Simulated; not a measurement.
# A ladder of settings on twisted 1T-MgBr2 bilayer, 87.80° (78 atoms), part 2 of 2

Aim: see how far forces, energy and gap of twisted 1T-MgBr2 bilayer, 87.80° (78 atoms) move when the settings change, and what each change costs. A setting counts as converged where the r.m.s. difference of forces stays under 1 % of the r.m.s. force.

Kohn-Sham DFT, PBE+D4, PAW (set soft_2), plane waves.

The cell: 26 Mg and 52 Br. Beside vacuum, support functions can miss their usual error bounds without a warning. Sampling is at Γ alone, for a cell whose shortest periodic width is 12 Å.

So far. Step 3 (Functional r2SCAN+D4 (500 eV)): Forces differ from the reference by 41 meV/Å r.m.s., 36 % of their size; the gap by +0.85 eV. It took 60 s and 8 cycles; the reference's time can't be set against it, since the two runs asked for unlike analyses. Step 4 (Support functions low): Forces differ from the reference by 0.41 meV/Å r.m.s., 0.35 % of their size, within a tolerance of 1 %; the energy by -0.66 meV/atom.

### Step 5. Support functions high

The cell is solved in localised support functions.

This step: Kohn-Sham DFT, PBE+D4, PAW (set soft_2), localised support functions (high).

Contents of input.yaml:

```yaml
crystal:
  lattice:
    - [13.7732, 0.0, 0.0]
    - [-6.8866, 11.92794, 0.0]
    - [0.0, 0.0, 21.12]
  atoms:
    [... the 78 atom lines of step 2 ...]
kpoints:
  mp_grid: { grid: [1, 1, 1] }
hamiltonian:
  xc: pbe
  dispersion: d4
scf:
  occupations: { method: fixed }
  eigensolver: { kind: { support_functions: { accuracy: high } } }
  mixing: { beta: 0.2 }
  max_iter: 150
output:
  forces: true
  populations: true
  dos:
    method: { smearing: { sigma: 0.08 } }
    de: 0.1
    projected:
      site_lists:
        Br: [Br]
        Mg: [Mg]
        layer_1: [0, 1, 2, 3, 4, 5, 6, 7, 8, 9, 10, 11, 12, 13, 14, 15, 16, 17, 18, 19, 20, 21, 22, 23, 24, 25, 26, 27, 28, 29, 30, 31, 32, 33, 34, 35, 36, 37, 38]
        layer_2: [39, 40, 41, 42, 43, 44, 45, 46, 47, 48, 49, 50, 51, 52, 53, 54, 55, 56, 57, 58, 59, 60, 61, 62, 63, 64, 65, 66, 67, 68, 69, 70, 71, 72, 73, 74, 75, 76, 77]
  eigenvalues: true
```

Launch:

```console
dft run input.yaml --threads 8 --pin off --max-ram 15872MiB --backend cpu --events-out ev --progress --plain --runs-dir out
```

Numbers of over 12 decimals in the logs are rounded to 6 here.

The log of the run:

```text
[...]
Crystal: 78 atoms, lattice volume = 3469.718 Å³
Basis set: ecut = 420 eV, 67691 PW (Γ), exchange–correlation on 240×240×300 points (8 copies of the dense FFT grid, shifted against one another)
Bands: 375, of which v1, the nominal top of the filled ones, is band 312 counted from 1 (311 counted from 0)
Symmetry: 1 space group operations
k-points: 1
[...]
SCF iter   1: F=—  HF=-194864.187610 eV  |F-HF|=—  |Δ(HF+E_count)|=         —  Δρ=2.08e-2  dr2=3.47e1  ethr=1.00e-1
[...]
SCF iter  23: F=—  HF=-194876.121211 eV  |F-HF|=—  |Δ(HF+E_count)|=   5.23e-5  Δρ=8.04e-7  dr2=2.19e-8  ethr=4.09e-12  κ⁻¹=1.1e-3(r=7)
SCF iter  24: F=-194876.121257 eV  HF=-194876.121257 eV  |F-HF|=5.82e-11  |Δ(HF+E_count)|=   4.69e-5  Δρ=6.73e-7  dr2=1.42e-8  ethr=3.51e-12
SCF 1 converged in 24 iterations: F = -194876.122637 eV  dr2 = 1.42e-8
[...]
SCF converged after 24 iterations
[...]
Free energy (F): -194876.122637 eV
[...]
Internal energy: -194876.122637 eV  (E = F + TS)
E sigma→0 (E₀):  -194876.122637 eV
Fermi energy:    -1.247178 eV
[...]
Σ components = -194876.122637   (vs F -194876.122637, Δ=0.00e0)
--- Forces (eV/Å), atoms counted from 1 ---
  atom   1  Mg     0.04629052     0.14251815     0.03641033
  atom   2  Br     0.06622078    -0.01962446    -0.02676783
  atom   3  Br    -0.03852817    -0.06547615    -0.05486878
  atom   4  Mg    -0.08528172    -0.09284602     0.00084864
[...]
atom  78  Br    -0.09145197    -0.18330564     0.47714399
  max |Σ_I F_I| component: 2.89e-5 eV/Å
--- Band table (eV) ---
[...]
--- Löwdin populations: 78 sites ---
  site symbol       q [e]
     0     Mg      8.5907
     1     Br      7.6120
     2     Br      7.6152
[...]
77     Br      7.6079
  spilling = 0.007736 (of n_electrons = 624.000000)
[...]
```

Wall time 7.4 min (8 threads of Intel Xeon Platinum 8375C at 2.90GHz (Ice Lake), shared host); peak memory 11 GiB.

Keys that differ from the reference: support_functions.accuracy = "high", scf.max_iter = 150 and scf.mixing.beta = 0.2.

Forces differ from the reference by 0.23 meV/Å r.m.s., 0.20 % of their size, well within a tolerance of 1 %; the energy by -0.67 meV/atom. It took 7.4 min and 24 cycles; the reference's time can't be set against it, since the two runs asked for unlike analyses.

### Step 6. Spin polarised

Spin is switched on, but no starting moments are typed.

This step: Kohn-Sham DFT, PBE+D4, PAW (set soft_2), plane waves.

input.yaml, the sections that differ from step 5:

```yaml
scf:
  occupations: { method: fixed }
  lower_state_search: "off"
output:
  forces: true
  populations: intrinsic
  dos:
    method: { smearing: { sigma: 0.1 } }
    de: 0.1
    projected:
      site_lists:
        Br: [Br]
        Mg: [Mg]
        layer_1: [0, 1, 2, 3, 4, 5, 6, 7, 8, 9, 10, 11, 12, 13, 14, 15, 16, 17, 18, 19, 20, 21, 22, 23, 24, 25, 26, 27, 28, 29, 30, 31, 32, 33, 34, 35, 36, 37, 38]
        layer_2: [39, 40, 41, 42, 43, 44, 45, 46, 47, 48, 49, 50, 51, 52, 53, 54, 55, 56, 57, 58, 59, 60, 61, 62, 63, 64, 65, 66, 67, 68, 69, 70, 71, 72, 73, 74, 75, 76, 77]
  eigenvalues: true
magnetization:
  spin_polarized: true
# crystal, kpoints, hamiltonian: as in step 5
```

The log of the run:

```text
[...]
Crystal: 78 atoms, lattice volume = 3469.718 Å³
Basis set: ecut = 420 eV, 67691 PW (Γ), exchange–correlation on 192×192×288 points (8 copies of the dense FFT grid, shifted against one another)
Bands: 390, of which v1, the nominal top of the filled ones, is band 312 counted from 1 (311 counted from 0)
Symmetry: 1 space group operations
[...]
k-points: 1
[...]
SCF iter   1: F=—  HF=-194881.380011 eV  |F-HF|=—  |Δ(HF+E_count)|=         —  Δρ=9.08e-3 (↑9.08e-3 ↓9.08e-3)  dr2=2.01e1  dr2_m=0.00e0  M=0.000 μB ∫|m|=0.000 μB  β_m=0.30  ethr=3.10e-3  ⟨swp⟩=5.0  Hψ=1399  notcnv=0  defer=76
[...]
spin=Collinear: Resta preconditioning applied to the charge; magnetization (m = ρ↑ − ρ↓) channel mixes plain (no charge-response kernel on spin).
SCF iter   2: F=—  HF=-194877.479959 eV  |F-HF|=—  |Δ(HF+E_count)|=    3.90e0  Δρ=6.09e-3 (↑6.09e-3 ↓6.09e-3)  dr2=8.29e0  dr2_m=0.00e0  M=0.000 μB ∫|m|=0.000 μB  β_m=0.56  ethr=3.10e-3  ⟨swp⟩=2.0  Hψ=451  notcnv=0  defer=76
SCF iter   3: F=—  HF=-194876.057935 eV  |F-HF|=—  |Δ(HF+E_count)|=    1.42e0  Δρ=1.77e-3 (↑1.77e-3 ↓1.77e-3)  dr2=2.99e-1  dr2_m=0.00e0  M=0.000 μB ∫|m|=0.000 μB  β_m=0.78  ethr=1.33e-3  ⟨swp⟩=2.0  Hψ=528  notcnv=0  defer=73
[...]
SCF iter   9: F=-194876.070259 eV  HF=-194876.070260 eV  |F-HF|=8.55e-8  |Δ(HF+E_count)|=   4.43e-7  Δρ=8.76e-7 (↑8.76e-7 ↓8.76e-7)  dr2=8.83e-8  dr2_m=0.00e0  M=0.000 μB ∫|m|=0.000 μB  β_m=0.78  ethr=1.60e-11  ⟨swp⟩=26.0  Hψ=3243  notcnv=0
SCF iter  10: F=-194876.070260 eV  HF=-194876.070260 eV  |F-HF|=6.98e-10  |Δ(HF+E_count)|=   3.63e-8  Δρ=1.56e-7 (↑1.56e-7 ↓1.56e-7)  dr2=4.45e-9  dr2_m=0.00e0  M=0.000 μB ∫|m|=0.000 μB  ethr=1.41e-11  ⟨swp⟩=2.0  Hψ=1170  notcnv=0
SCF 1 converged in 10 iterations: F = -194876.070260 eV  dr2 = 4.45e-9
[...]
SCF converged after 10 iterations
an eigenvalue changed by more than its tolerance at an iteration that met the thresholds in force, so the SCF went on 1 time: the last check found none over its tolerance
Magnetization: 0.0000 μB (312.0000 up, 312.0000 down)
Absolute magnetization: 0.0000 μB (∫|ρ↑−ρ↓|)
[...]
Per-site moments (μB) at R_I (Å): [(0.0, 1.085333), (0.0, 1.094365), (0.0, 1.098643), (0.0, 1.093005), (0.0, 1.093005), (0.0, 1.090966), (0.0, 1.094367), (0.0, 1.095275), [...]
Free energy (F): -194876.070260 eV
[...]
Internal energy: -194876.070260 eV  (E = F + TS)
E sigma→0 (E₀):  -194876.070260 eV
Fermi energy:    -1.247010 eV
[...]
Σ components = -194876.070260   (vs F -194876.070260, Δ=0.00e0)
--- Forces (eV/Å), atoms counted from 1 ---
  atom   1  Mg     0.04628899     0.14251085     0.03641811
  atom   2  Br     0.06624509    -0.01960096    -0.02629366
  atom   3  Br    -0.03854883    -0.06549696    -0.05537519
  atom   4  Mg    -0.08528345    -0.09283529     0.00084979
[...]
atom  78  Br    -0.09142689    -0.18329285     0.47666279
  max |Σ_I F_I| component: 9.95e-7 eV/Å
--- Band table (eV) ---
[...]
--- intrinsic populations: 78 sites ---
  site symbol       q [e]    m [muB]
     0     Mg      8.5939     0.0000
     1     Br      7.7020     0.0000
     2     Br      7.7065     0.0000
[...]
77     Br      7.7002     0.0000
  spilling = 0.000000 (of n_electrons = 624.000000)
```

Run time: 19 s. Hardware: 8 threads; peak memory 4.6 GiB; 2.3 min of CPU time.

The program notes that spin was on with no starting moments.

Keys that differ from the reference: magnetization.spin_polarized = true and scf.lower_state_search = "off".

Forces differ from the reference by 0.003 meV/Å r.m.s., 0.0027 % of their size. The run ended on the unpolarised solution; from a start without moments that doesn't show that none is preferred.

Read from the output:

```yaml
free_energy: -194876.0703 eV
free_energy_per_atom: -2498.4112 eV/atom
scf_cycles: 10
r_m_s_force_component: 0.1161 eV/Å
longest_force: 0.6224 eV/Å
fermi_energy: -1.247 eV
spacing_of_highest_filled_and_lowest_empty_level: 4.571 eV
```

Length of the force by element:

```csv
element,coordination,atoms,mean length of the force (eV/Å),spread,least,most
Br,all,52,0.189,0.136,0.0486,0.622
Mg,all,26,0.104,0.0371,0.0202,0.168
```

Intrinsic-atomic-orbital charges by element:

```csv
element,coordination,atoms,mean charge (e),spread,least,most
Br,all,52,-0.703,0.002,-0.707,-0.698
Mg,all,26,1.41,3.0e-4,1.41,1.41
```

By region:

```csv
region,atoms,mean length of the force (eV/Å),net charge (e)
layer 1,39,0.171,0
layer 2,39,0.151,0
```

Density of states as counts of states in windows of 1 eV (from the Fermi level), total and the larger projections:

```csv
from (eV),to (eV),total up,total down,Br p,layer 1,layer 2
-10,-4,0.0,0.0,0.0,0.0,0.0
-4,-3,20.0,20.0,32.1,20.3,19.4
-3,-2,31.2,31.2,57.1,30.3,30.8
-2,-1,45.8,45.8,88.8,45.2,44.5
-1,0,57.8,57.8,114.2,56.7,57.7
0,1,1.2,1.2,2.4,1.2,1.2
1,4,0.0,0.0,0.0,0.0,0.0
4,5,1.0,1.0,0.3,1.0,0.9
```

With fixed occupations the program's Fermi level is the highest filled level; weight inside the gap is the broadening of levels at its edges.

Between -26 and -10 eV lie 104 more states.

The stored curve holds about 416 of the 624 electrons; the rest, give or take the few that broadening carries across the Fermi level, lie in deeper levels below its range.

The levels nearest the highest filled one (over half full), pooled over k-points and spins:

```csv
level less the highest filled one (eV),occupation
-0.105,1
-0.105,1
-0.0399,1
-0.0399,1
0,1
0,1
4.57,0
4.57,0
5.15,0
5.15,0
5.67,0
5.67,0
```

### Step 7. Cost against change

Differences are against the plane-wave reference (Kohn-Sham DFT, PBE+D4, PAW (set soft_2), plane waves), whose r.m.s. force component is 0.116 eV/Å. Energies are set beside the reference only for runs with its functional, potentials and electron count. Times are for 8 threads of Intel Xeon Platinum 8375C at 2.90GHz (Ice Lake), shared host. The reference's time includes grids, which some other runs skip.

```csv
run,"Δ force, r.m.s. (meV/Å)",share of r.m.s. force (%),Δ energy (meV/atom),Δ gap (eV),cycles,time,host memory (GiB)
reference,-,-,-,-,7,25 s,3.9
functional r2SCAN+D4 (500 eV),41.3,35.6,-,0.853,8,60 s,9.9
support functions low,0.406,0.350,-0.660,-5.0e-4,13,2.1 min,5.5
support functions high,0.232,0.200,-0.671,-5.0e-4,24,7.4 min,11
spin polarised §,0.003,0.0027,0,0,10,19 s,4.6
```

§ No starting moments were typed, so this run doesn't test for magnetism.

### Step 8. What the reference run shows

The comparisons rest on this run, so its electronic structure is set out here.

Length of the force by element:

```csv
element,coordination,atoms,mean length of the force (eV/Å),spread,least,most
Br,all,52,0.189,0.136,0.0486,0.622
Mg,all,26,0.104,0.0371,0.0202,0.168
```

Löwdin charges by element (they lack the spilled electrons, 0.062 e an atom on average):

```csv
element,coordination,atoms,mean charge (e),spread,least,most
Br,all,52,-0.612,0.0021,-0.616,-0.605
Mg,all,26,1.41,3.0e-4,1.41,1.41
```

By region:

```csv
region,atoms,mean length of the force (eV/Å)
layer 1,39,0.171
layer 2,39,0.151
```

States in the cell by windows of 1 eV, zero at the Fermi level; the larger projections on atomic orbitals stand beside the total:

```csv
from (eV),to (eV),total,Br p,layer 1,layer 2
-10,-4,0.0,0.0,0.0,0.0
-4,-3,39.6,31.7,20.1,19.2
-3,-2,62.5,57.2,30.4,30.9
-2,-1,92.0,89.1,45.4,44.6
-1,0,115.8,114.3,56.7,57.9
0,1,2.2,2.1,1.1,1.1
1,4,0.0,0.0,0.0,0.0
4,5,2.0,0.3,0.9,0.9
```

The curve was stored every 0.10 eV, coarse against its broadening of 0.08 eV, so these counts are rough.

With fixed occupations the program's Fermi level is the highest filled level; weight inside the gap is the broadening of levels at its edges.

Between -26 and -10 eV lie 104 more states.

The stored curve holds about 416 of the 624 electrons; the rest, give or take the few that broadening carries across the Fermi level, lie in deeper levels below its range.

The levels nearest the highest filled one (over half full), pooled over k-points and spins:

```csv
level less the highest filled one (eV),occupation
-0.178,2
-0.171,2
-0.117,2
-0.105,2
-0.0399,2
0,2
4.57,0
5.15,0
5.67,0
5.71,0
5.71,0
5.79,0
```

Planar average of the electrostatic potential energy along the normal, with the Fermi level as zero, after a running mean with a triangular window 4 Å wide at its base:

```csv
height (Å),potential energy (eV)
0.0,7.16
0.6,7.16
1.2,7.15
1.8,7.15
2.3,7.14
2.9,7.11
3.7,6.73
4.3,5.44
4.8,3.14
5.4,0.30
6.0,-2.26
6.6,-3.38
7.2,-3.84
7.8,-3.85
8.4,-3.39
8.9,-2.40
9.5,-0.11
10.1,1.90
10.9,2.16
11.4,0.50
12.0,-1.94
12.6,-3.26
13.2,-3.75
13.8,-3.89
14.4,-3.47
15.0,-2.64
15.5,-0.40
16.1,2.49
16.7,4.96
17.3,6.53
18.0,7.10
18.6,7.16
19.2,7.16
19.8,7.16
20.4,7.16
21.0,7.16
```

Electrostatic potential energy in the ca plane at fractional y = 0.087, with atoms of Br and Mg within 0.2 Å of it. With pseudopotentials it is smooth inside the atoms' cores, unlike the true potential.

Ten even steps from '0' (-49 eV) to '9' (6 eV), each cell a mean:
```
98535789999999999974237899999999999999999999
96100589999999999999888777899999999999999999
98534789999999999999987312689999999999999999
99988887789999999999986201689999999999999999
99998731258999999999998767899999999999999999
99998610047999999999999999988899999999999999
99999864578999999999999999987789999999999999
99999998888889999999999988887889999999999999
99999999986337999999998777889999999999999999
99999999987447999999987645789999999999999999
99999988888889999999998767889999999999999999
99999877788999999999999988876789999999999999
99999887789999999999999999610038999999999999
99999998888889999999999998500017999999999999
99999999973013899999999999853369999999999999
99999999960000699998788999999999999999999999
99999999985225899973027899999999999999999999
99877899999899999973137999999999999999999999
96100589999999999998889999998999999999999999
96100589999999999999999999887889999999999999
98766899999999999999999888888899999999999999
99999998898889999998888889999999999999999999
99999988888899999972126899999999999999999999
99999888889999999840003899999999999999999999
```
Columns run along c (16.0 Å, from fractional 0.23 to 0.99 of the cell; values clipped at the 3rd and 97th percentile), rows up along a (13.8 Å). Atoms in or near the plane, at fractional coordinates: Br at (0.43, 0.36), Mg at (0.36, 0.77), Br at (0.72, 0.44).

Valence density in the ca plane at fractional y = 0.087, with atoms of Br and Mg within 0.2 Å of it. It is the smooth field of the valence electrons, not physical close to the nuclei.

Ten steps, logarithmic in the rise over the least value, from '0' (0 e/Å³) to '9' (16 e/Å³), each cell a mean:
```
00000000000001234432100000000012444321000000
00000000000001344443100000000001122211100000
00000000000001234432100000000000000158731000
00000000000000112221110000000000000158731000
00000000000000000014884100000000111112211110
00000000000000000016995100000001122110112221
00000000000000000112442111000000111110123332
00000000000000001110011222210000011100122332
00000000000000001110012344321000000011111211
00000000000000000000012344321000011124311000
00000000000000000000011222210000011111111110
00000000000000001111111110000000000000123332
00000000000000011111111110000000000000134444
00000000000000001110011222210000000000234334
00000000000000000000013444431000011000123443
00000000000000000000013433432111233211011111
00000000000000001100012344421113444321000000
00000000000000123321101122110012444321000100
00000000000001344443100000000001222211112221
00000000000001344443100000000000011000123332
00000000000001233332101111100000000000112322
00000000000000011111011222210001222211011111
00000000000000000000011222110013444421000000
00000000000000112211101111100023434431000000
```
Columns run along c (16.0 Å, from fractional 0.00 to 0.76 of the cell), rows up along a (13.8 Å). Atoms in or near the plane, at fractional coordinates: Br at (0.43, 0.36), Mg at (0.36, 0.77), Br at (0.72, 0.44).

Mean Löwdin charges: Br -0.61, Mg +1.41 e (they miss 0.77 % of the electrons, so they add up to more than the cell's charge). The potential stands 7.16 eV above the highest filled level over the upper face and 7.15 eV under the lower one, a reading of the ionisation potential at this level on the run's k-points.

### Step 9. Local order

Bonds and neighbours are counted at the geometry of the runs.

Normalised to the volume that the atoms fill. g(r), total and by pair (bins of 0.1 Å):

```csv
r (Å),total,Br-Br,Br-Mg,Mg-Mg
2.55,0.00,0.00,0.00,0.00
2.65,10.30,0.00,23.20,0.00
2.75,0.19,0.00,0.43,0.00
2.85,0.00,0.00,0.00,0.00
2.95,0.00,0.00,0.00,0.00
3.05,0.00,0.00,0.00,0.00
3.15,0.10,0.22,0.00,0.00
3.25,0.09,0.20,0.00,0.00
3.35,0.04,0.09,0.00,0.00
3.45,0.16,0.36,0.00,0.00
3.55,0.04,0.08,0.00,0.00
3.65,0.25,0.56,0.00,0.00
3.75,3.06,6.42,0.00,1.81
3.85,7.26,11.00,0.00,21.20
3.95,0.15,0.35,0.00,0.00
4.05,0.06,0.13,0.00,0.00
4.15,0.08,0.19,0.00,0.00
4.25,0.05,0.12,0.00,0.00
4.35,0.05,0.12,0.00,0.00
4.45,0.07,0.16,0.00,0.00
4.55,0.12,0.26,0.00,0.00
4.65,3.59,0.15,7.93,0.00
4.75,0.19,0.14,0.29,0.00
4.85,0.24,0.18,0.37,0.00
4.95,0.14,0.00,0.31,0.00
5.05,0.19,0.17,0.25,0.00
5.15,0.14,0.12,0.20,0.00
5.25,0.24,0.27,0.27,0.00
5.35,1.41,2.99,0.19,0.00
5.45,0.21,0.11,0.36,0.00
5.55,0.20,0.14,0.32,0.00
5.65,0.10,0.14,0.10,0.00
5.75,0.17,0.07,0.33,0.00
5.85,0.15,0.09,0.25,0.00
5.95,0.32,0.18,0.54,0.00
6.05,4.15,0.18,9.16,0.00
6.15,0.29,0.28,0.26,0.45
6.25,0.18,0.19,0.14,0.33
6.35,0.34,0.46,0.24,0.32
6.45,0.30,0.34,0.23,0.42
6.55,2.31,4.65,0.20,1.40
6.65,2.54,3.63,0.27,7.26
6.75,0.30,0.40,0.17,0.47
6.85,0.27,0.32,0.23,0.18
```

Bonds by pair of elements; cutoffs follow the first minimum of g(r), held within bounds set by covalent radii, and pairs that aren't listed don't count as bonded:

```csv
pair A-B,cutoff (Å),bonds,mean length (Å),spread (Å),shortest (Å),B about A,A about B
Br-Mg,3.08,156,2.67,0.015,2.63,3,6
```

How many atoms have how many bonded neighbours:

```csv
element,mean,3,6
Br,3,52,0
Mg,6,0,26
```

First main peaks of g(r), for some of the pairs, lie near 3.79 Å (Br-Br), 2.67 Å (Br-Mg) and 3.82 Å (Mg-Mg). Counting bonds as in the table, all Br atoms have 3 and all Mg atoms have 6 bonded neighbours.

A closer look about Mg49, picked at random: 13 atoms, nearest first, numbered in the order of the input, with positions taken from that point.

```csv
atom,x,y,z,distance (Å),bonds,Löwdin charge (e),Fx,Fy,Fz (eV/Å)
Mg49,0.00,0.00,0.00,0.00,6,1.41,0.050,-0.030,-0.071
Br59,-2.11,0.59,1.48,2.64,3,-0.61,-0.035,0.026,0.137
Br50,1.60,1.54,1.47,2.66,3,-0.61,0.030,-0.076,0.144
Br68,0.53,-2.16,1.48,2.67,3,-0.61,0.071,0.056,0.107
Br60,-1.57,-1.54,-1.52,2.68,3,-0.61,0.018,-0.013,0.043
Br78,-0.52,2.15,-1.52,2.68,3,-0.61,-0.091,-0.183,0.477
Br51,2.13,-0.62,-1.52,2.69,3,-0.61,0.100,0.048,0.198
Mg76,-2.64,2.74,-0.02,3.80,6,1.41,0.040,0.074,-0.009
Mg52,1.08,3.65,-0.03,3.81,6,1.41,-0.055,0.103,0.061
Mg58,-3.69,-0.94,-0.01,3.81,6,1.41,0.007,0.057,-0.048
Mg67,-1.04,-3.68,-0.01,3.83,6,1.41,0.016,0.017,-0.017
Mg61,3.73,0.92,-0.03,3.84,6,1.41,-0.020,-0.100,0.057
Mg40,2.67,-2.76,-0.02,3.84,6,1.41,-0.046,-0.012,0.052
```

The column of bonds counts only the pairs Br-Mg within 3.08 Å; other neighbours, such as metal atoms beside each other in a compound, aren't counted, and periodic images can show an atom twice.

### Step 10. What came out

| Item | Value |
| --- | --- |
| free energy per atom | -2498.4112 eV/atom |
| r.m.s. force component | 0.1161 eV/Å |
| gap (highest filled to lowest empty level) | 4.571 eV |
| potential in mid-vacuum, over the Fermi level | 7.158 eV |
| wall time of the 5 DFT runs | 11 min |

What this shows: No finished run tests a higher cutoff or a denser k-mesh on its own, so convergence there is open. Of the numerical variants, support functions high (0.20 %) and support functions low (0.35 %) stay within 1 % of the reference. The change to functional r2SCAN+D4 (500 eV) moves the forces by 41 meV/Å r.m.s. (36 %). Left aside here: spin polarised (0.003 meV/Å). At 78 atoms the fastest of the runs at a preset level, support functions low, takes roughly 5.0 times the time of plane waves (whose run also made extra analyses, so the like-for-like ratio is larger), in 13 SCF cycles against 7. Differences between support functions and plane waves include what basis error the plane-wave run still has.

Filled and empty levels are parted by 4.57 eV at Γ alone; the mesh holds the band edges only if they fold onto it, so the gap at this level can be narrower or closed, while semilocal functionals tend to narrow gaps against experiment. The potential stands 7.16 eV above the highest filled level over the upper face and 7.15 eV under the lower one, a reading of the ionisation potential at this level on the run's k-points. Counting bonds as in the table, all Br atoms have 3 and all Mg atoms have 6 bonded neighbours.

**Limits.** In the spin-polarised runs the search for a state of lower energy was switched off. The geometry was built by rule, was displaced at random and isn't relaxed at this level: its force components are 0.12 eV/Å r.m.s.

[Logs are printed without paths, hosts, clocks, repeated set-up lines and the standing remarks that a program may print on its own settings, such as how far it seeks lower states.]

[Hosts, paths, dates, database ids (printed as entryN), source tags and the programs' standing remarks are cut or masked in the printed files.]
